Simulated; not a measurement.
# Calculated records

```
! title: 1T-HgClI monolayer in a perpendicular field
! method: plane-wave DFT, PBE-D3(BJ), built-in PAW (and 1 further level or step)
! program: unnamed code
! settings of one run: cutoff 420 eV, 18×18×1 k-mesh, smearing width 0.02585 eV, 1 layers, stack 1T-HgClI monolayer
! cost: 4 runs, 3.8 min in all on 2 threads of Arm Neoverse V1, shared host (the runs of this entry)
! notes: The program’s warnings: xc potential rough in thin density. Semilocal functionals give gaps that are too small, and excitons are not included. Spin-orbit coupling is left out, which matters for the bands of elements this heavy.
! gap without field: 1.59 eV
! ionisation energy, upper face: 6.73 eV
! electron affinity, upper face: 5.14 eV
! step between the vacuum levels: 0.797 eV
! equivalent conductor thickness, atoms held: 4.86 Å
CELL_PARAMETERS angstrom
4.13465 0.00000 0.00000
-2.06733 3.58071 0.00000
0.00000 0.00000 21.20291
ATOMIC_POSITIONS crystal
I 0.66667 0.33333 0.42447
Hg 0.00000 0.00000 0.50959
Cl 0.33333 0.66667 0.57553
```

[Logs are printed without paths, hosts, clocks, repeated set-up lines and the standing remarks that a program may print on its own settings, such as how far it seeks lower states.]

[Hosts, paths, dates, database ids (printed as entryN), source tags and the programs' standing remarks are cut or masked in the printed files.]

[Maps of the electrostatic potential energy from the program leave out the sawtooth potential of an applied field or a dipole correction, so their vacuum need not be flat; planar profiles and work functions include it.]
